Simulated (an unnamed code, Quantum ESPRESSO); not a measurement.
# honeycomb GeS, 1 layer: response to a perpendicular field, part 2 of 6

Wanted: polarisability and gap of honeycomb GeS, 1 layer against a perpendicular field.

Quantum ESPRESSO 7.5; plane-wave DFT, PBE, GBRV ultrasoft pseudopotentials; geometry and cross-check by the unnamed code with PAW datasets.

So far. Step 2 (Relaxation with the unnamed code): Little changed from the start: no atom moved by 0.005 Å and no cell edge by 0.1 %.

### 3. Ground state: no field

The zero-field run is the reference. tefield and dipfield are on already, so that all runs share k-points and boundary.

Level of this step: plane-wave DFT, PBE, GBRV ultrasoft pseudopotentials (Quantum ESPRESSO 7.5).

The input, f0.in:

```
&control
  prefix = 'f0'
  outdir = './out'
  pseudo_dir = './pseudo'
  calculation = 'scf'
  tprnfor = .true.
  tefield = .true.
  dipfield = .true.
/
&system
  ibrav = 0
  nat = 2
  ntyp = 2
  ecutwfc = 40
  ecutrho = 200
  occupations = 'smearing'
  smearing = 'fd'
  degauss = 0.004
  edir = 3
  emaxpos = 0.97
  eopreg = 0.04
  eamp = 0.0
/
&electrons
  conv_thr = 1e-09
  mixing_beta = 0.4
  electron_maxstep = 120
  mixing_mode = 'plain'
/
ATOMIC_SPECIES
  S   32.0600  s_pbe_v1.4.uspp.F.UPF
  Ge  72.6300  ge_pbe_v1.4.uspp.F.UPF
CELL_PARAMETERS angstrom
  3.49056635012649 0.00000000000000 -0.00000000000000
  -1.74528317506324 3.02291913280466 -0.00000000000000
  -0.00000000000000 -0.00000000000000 18.36000000000000
ATOMIC_POSITIONS crystal
  S   0.666666666667 0.333333333333 0.463102256813
  Ge  0.333333333333 0.666666666667 0.536897743187
K_POINTS automatic
  12 12 1 0 0 0
```

Command:

```
> OMP_NUM_THREADS=1 mpirun -n 4 pw.x -nk 4 -in f0.in > f0.out
```

The program printed:

```text
Program PWSCF v.7.5 starts
[citation notice left out]

     Parallel version (MPI & OpenMP), running on       4 processor cores
     Number of MPI processes:                 4
     Threads/MPI process:                     1

     MPI processes distributed on     1 nodes
[...]
Current dimensions of program PWSCF are:
     Max number of different atomic species (ntypx) = 10
     Max number of k-points (npk) =  40000
     Max angular momentum in pseudopotentials (lmaxx) =  4
     Presently no symmetry can be used with electric field

     K-points division:     npool     =       4
     Subspace diagonalization in iterative solution of the eigenvalue problem:
     a serial algorithm will be used

     G-vector sticks info
     --------------------
     sticks:   dense  smooth     PW     G-vecs:    dense   smooth      PW
     Sum         595     475    163                62455    44677    8547

     Using Slab Decomposition

     bravais-lattice index     =            0
     lattice parameter (alat)  =       6.5962  a.u.
     unit-cell volume          =    1307.3495 (a.u.)^3
     number of atoms/cell      =            2
     number of atomic types    =            2
     number of electrons       =        20.00
     number of Kohn-Sham states=           14
     kinetic-energy cutoff     =      40.0000  Ry
     charge density cutoff     =     200.0000  Ry
     scf convergence threshold =      1.0E-09
     mixing beta               =       0.4000
     number of iterations used =            8  plain     mixing
     Exchange-correlation=  SLA  PW   PBX  PBC
                           (   1   4   3   4   0   0   0)

     celldm(1)=   6.596214  celldm(2)=   0.000000  celldm(3)=   0.000000
     celldm(4)=   0.000000  celldm(5)=   0.000000  celldm(6)=   0.000000

     crystal axes: (cart. coord. in units of alat)
               a(1) = (   1.000000   0.000000  -0.000000 )
               a(2) = (  -0.500000   0.866025  -0.000000 )
               a(3) = (  -0.000000  -0.000000   5.259891 )

     reciprocal axes: (cart. coord. in units 2 pi/alat)
               b(1) = (  1.000000  0.577350  0.000000 )
               b(2) = (  0.000000  1.154701  0.000000 )
               b(3) = (  0.000000  0.000000  0.190118 )

     PseudoPot. # 1 for S  read from file:
     ./pseudo/s_pbe_v1.4.uspp.F.UPF
     Pseudo is Ultrasoft + core correction, Zval =  6.0
     Generated by new atomic code, or converted to UPF format
     Using radial grid of  907 points,  6 beta functions with:
                l(1) =   0
                l(2) =   0
                l(3) =   1
                l(4) =   1
                l(5) =   2
                l(6) =   2
     Q(r) pseudized with  8 coefficients,  rinner =    1.300   1.300   1.300
                                                       1.300   1.300

     PseudoPot. # 2 for Ge read from file:
     ./pseudo/ge_pbe_v1.4.uspp.F.UPF
     Pseudo is Ultrasoft + core correction, Zval = 14.0
     Generated by new atomic code, or converted to UPF format
     Using radial grid of  873 points,  6 beta functions with:
                l(1) =   0
                l(2) =   0
                l(3) =   1
                l(4) =   1
                l(5) =   2
                l(6) =   2
     Q(r) pseudized with  8 coefficients,  rinner =    1.400   1.400   1.400
                                                       1.400   1.400

     atomic species   valence    mass     pseudopotential
     S                 6.00    32.06000     S ( 1.00)
     Ge               14.00    72.63000     Ge( 1.00)

     No symmetry found

   Cartesian axes

     site n.     atom                  positions (alat units)
         1        S      tau(   1) = (   0.5000000   0.2886751   2.4358676  )
         2        Ge     tau(   2) = (  -0.0000000   0.5773503   2.8240238  )

     number of k points=    74  Fermi-Dirac smearing, width (Ry)=  0.0040
                       cart. coord. in units 2pi/alat
        k(    1) = (   0.0000000   0.0000000   0.0000000), wk =   0.0138889
        k(    2) = (   0.0000000   0.0962250   0.0000000), wk =   0.0277778
        k(    3) = (   0.0000000   0.1924501   0.0000000), wk =   0.0277778
        k(    4) = (   0.0000000   0.2886751   0.0000000), wk =   0.0277778
        k(    5) = (   0.0000000   0.3849002   0.0000000), wk =   0.0277778
        k(    6) = (   0.0000000   0.4811252   0.0000000), wk =   0.0277778
        k(    7) = (   0.0000000  -0.5773503   0.0000000), wk =   0.0138889
        k(    8) = (   0.0833333   0.0481125   0.0000000), wk =   0.0277778
        k(    9) = (   0.0833333   0.1443376   0.0000000), wk =   0.0277778
        k(   10) = (   0.0833333   0.2405626   0.0000000), wk =   0.0277778
[...]
k(   74) = (  -0.5000000  -0.8660254   0.0000000), wk =   0.0138889

     Dense  grid:    62455 G-vectors     FFT dimensions: (  30,  30, 160)

     Smooth grid:    44677 G-vectors     FFT dimensions: (  27,  27, 144)

     Initial potential from superposition of free atoms

     starting charge      19.9991, renormalised to      20.0000

     negative rho (up, down):  1.974E-04 0.000E+00

     Adding external electric field

     Computed dipole along edir(3) :
        Dipole                0.0006 Ry au,          0.0015 Debye
        Dipole field          0.0000 Ry au,

        Potential amp.       -0.0004 Ry
        Total length         33.3076 bohr

     Starting wfcs are   13 randomized atomic wfcs +    1 random wfcs

     Self-consistent Calculation

     iteration #  1     ecut=    40.00 Ry     beta= 0.40
     Davidson diagonalization with overlap
     ethr =  1.00E-02,  avg # of iterations =  5.1

     Threshold (ethr) on eigenvalues was too large:
     Diagonalizing with lowered threshold

     Davidson diagonalization with overlap
     ethr =  4.30E-04,  avg # of iterations =  2.1

     negative rho (up, down):  9.455E-05 0.000E+00

     Adding external electric field

     Computed dipole along edir(3) :
        Dipole                0.3064 Ry au,          0.7788 Debye
        Dipole field          0.0029 Ry au,

        Potential amp.       -0.1962 Ry
        Total length         33.3076 bohr

     total energy              =    -237.75511434 Ry
     estimated scf accuracy    <       0.08460055 Ry

     iteration #  2     ecut=    40.00 Ry     beta= 0.40
[...]
negative rho (up, down):  7.320E-05 0.000E+00

[...]
Dipole                0.0375 Ry au,          0.0954 Debye
[...]
total energy              =    -237.75674236 Ry
     estimated scf accuracy    <       0.16296197 Ry

     iteration #  3     ecut=    40.00 Ry     beta= 0.40
[...]
negative rho (up, down):  1.510E-05 0.000E+00

[...]
Dipole                0.0680 Ry au,          0.1727 Debye
[...]
total energy              =    -237.77887781 Ry
     estimated scf accuracy    <       0.00697011 Ry

     iteration #  4     ecut=    40.00 Ry     beta= 0.40
[...]
negative rho (up, down):  3.915E-05 0.000E+00

[...]
Dipole                0.0830 Ry au,          0.2111 Debye
[...]
total energy              =    -237.77951429 Ry
     estimated scf accuracy    <       0.00051060 Ry

     iteration #  5     ecut=    40.00 Ry     beta= 0.40
[...]
negative rho (up, down):  3.923E-05 0.000E+00

[...]
Dipole                0.0823 Ry au,          0.2092 Debye
[...]
total energy              =    -237.77956342 Ry
     estimated scf accuracy    <       0.00003090 Ry

     iteration #  6     ecut=    40.00 Ry     beta= 0.40
[...]
negative rho (up, down):  3.845E-05 0.000E+00

[...]
Dipole                0.0809 Ry au,          0.2056 Debye
[...]
total energy              =    -237.77956832 Ry
     estimated scf accuracy    <       0.00000319 Ry

     iteration #  7     ecut=    40.00 Ry     beta= 0.40
[...]
negative rho (up, down):  3.987E-05 0.000E+00

[...]
Dipole                0.0807 Ry au,          0.2050 Debye
[...]
total energy              =    -237.77956893 Ry
     estimated scf accuracy    <       0.00000042 Ry

     iteration #  8     ecut=    40.00 Ry     beta= 0.40
[...]
negative rho (up, down):  4.132E-05 0.000E+00

[...]
Dipole                0.0807 Ry au,          0.2052 Debye
[...]
total energy              =    -237.77956901 Ry
     estimated scf accuracy    <       0.00000003 Ry

     iteration #  9     ecut=    40.00 Ry     beta= 0.40
[...]
negative rho (up, down):  4.248E-05 0.000E+00

[...]
Dipole                0.0807 Ry au,          0.2052 Debye
[...]
total energy              =    -237.77956902 Ry
     estimated scf accuracy    <          4.5E-09 Ry

     iteration # 10     ecut=    40.00 Ry     beta= 0.40
[...]
negative rho (up, down):  4.463E-05 0.000E+00

[...]
Dipole                0.0808 Ry au,          0.2053 Debye
[...]
End of self-consistent calculation

          k = 0.0000 0.0000 0.0000 (  5649 PWs)   bands (ev):

   -26.9679 -26.9679 -26.9069 -26.9069 -26.8963 -16.9454  -9.6265  -3.8592
    -3.8592  -3.7417  -0.4251   1.7312   1.7312   2.0192

          k = 0.0000 0.0962 0.0000 (  5621 PWs)   bands (ev):

   -26.9683 -26.9663 -26.9080 -26.9071 -26.8954 -16.8636  -9.5926  -4.4581
    -3.9832  -3.6465  -0.0711   1.4883   1.8539   2.1585

          k = 0.0000 0.1925 0.0000 (  5607 PWs)   bands (ev):

   -26.9697 -26.9621 -26.9108 -26.9076 -26.8928 -16.6247  -9.5331  -5.5102
    -4.2883  -3.5368  -0.0523   1.4933   2.0979   2.5520

          k = 0.0000 0.2887 0.0000 (  5582 PWs)   bands (ev):

   -26.9719 -26.9564 -26.9146 -26.9084 -26.8892 -16.2517  -9.6032  -6.3821
    -4.6468  -3.4837  -0.5988   1.6430   2.2485   3.0118

          k = 0.0000 0.3849 0.0000 (  5568 PWs)   bands (ev):

   -26.9742 -26.9507 -26.9182 -26.9090 -26.8855 -15.7986  -9.9962  -6.6987
    -4.9581  -3.6643  -0.9345   1.2952   2.2513   3.6141

          k = 0.0000 0.4811 0.0000 (  5584 PWs)   bands (ev):

   -26.9760 -26.9466 -26.9207 -26.9095 -26.8828 -15.3811 -10.5362  -6.5529
    -5.1639  -4.0680  -0.9370   0.8855   2.1964   3.8708

[...]
the Fermi energy is    -2.1576 ev

!    total energy              =    -237.77956902 Ry
     estimated scf accuracy    <          5.0E-10 Ry
     smearing contrib. (-TS)   =      -0.00000000 Ry
     internal energy E=F+TS    =    -237.77956902 Ry

     The total energy is F=E-TS. E is the sum of the following terms:
     one-electron contribution =    -693.52803455 Ry
     hartree contribution      =     355.37394160 Ry
     xc contribution           =     -66.63292138 Ry
     ewald contribution        =     167.00738263 Ry
     electric field correction =       0.00006269 Ry

     convergence has been achieved in  10 iterations

     negative rho (up, down):  4.463E-05 0.000E+00

     Forces acting on atoms (cartesian axes, Ry/au):

     atom    1 type  1   force =    -0.00000000    0.00000001   -0.00024082
     atom    2 type  2   force =     0.00000000   -0.00000001    0.00024082

     Total force =     0.000341     Total SCF correction =     0.000038
     SCF correction compared to forces is large: reduce conv_thr to get better values

[...]
=------------------------------------------------------------------------------=
   JOB DONE.
=------------------------------------------------------------------------------=
[key lines of the parts left out:]
Dipole field          0.0008 Ry au,
```

Hardware: 4 MPI ranks of Arm Neoverse V2, shared host.

Read from the output:

- free energy: -3235.1558 eV
- Fermi energy: -2.158 eV
- dipole along the normal: 0.04274 e·Å
- valence top, on the run's zero: -3.454 eV
- conduction bottom, on the run's zero: -0.9370 eV
- gap by band count: 2.517 eV

The run needed 10 iterations to bring the estimated error under 1e-09 Ry; the largest force on any atom, held or free, is 0.01 eV/Å.

### 4. Potential by pp.x

plot_num = 11 writes the bare and Hartree potential. It leaves out exchange and correlation, which fade slowly, so it flattens close to the surface.

The input, f0.pot.in:

```
&inputpp
  prefix = 'f0'
  outdir = './out'
  filplot = 'f0.pot.dat'
  plot_num = 11
/
```

Command:

```
> OMP_NUM_THREADS=1 mpirun -n 4 pp.x -in f0.pot.in > f0.pot.out
```

Numbers from this step:

* slope of the potential above: 7.47e-5 eV/Å
* upper vacuum line continued to the top atoms, over the valence top: 5.811 eV
* slope of the potential below: -1.17e-5 eV/Å
* lower vacuum line continued to the bottom atoms, over the valence top: 6.544 eV
* vacuum level at the upper face over the valence top of the mesh: 5.811 eV
* vacuum level at the lower face over the valence top of the mesh: 6.544 eV

The vacuum is flat to 0.1 meV/Å, so its level is well defined. Inside the slab the curve depends on the local part of the pseudopotentials; only the vacuum level has a meaning of its own.

(Part 2 of 6 ends here.)

[Logs are printed without paths, hosts, clocks, repeated set-up lines and the standing remarks that a program may print on its own settings, such as how far it seeks lower states.]

[Hosts, paths, dates, database ids (printed as entryN), source tags and the programs' standing remarks are cut or masked in the printed files.]

[Maps of the electrostatic potential energy from the unnamed code leave out the sawtooth potential of an applied field or a dipole correction, so their vacuum need not be flat; planar profiles and work functions include it.]
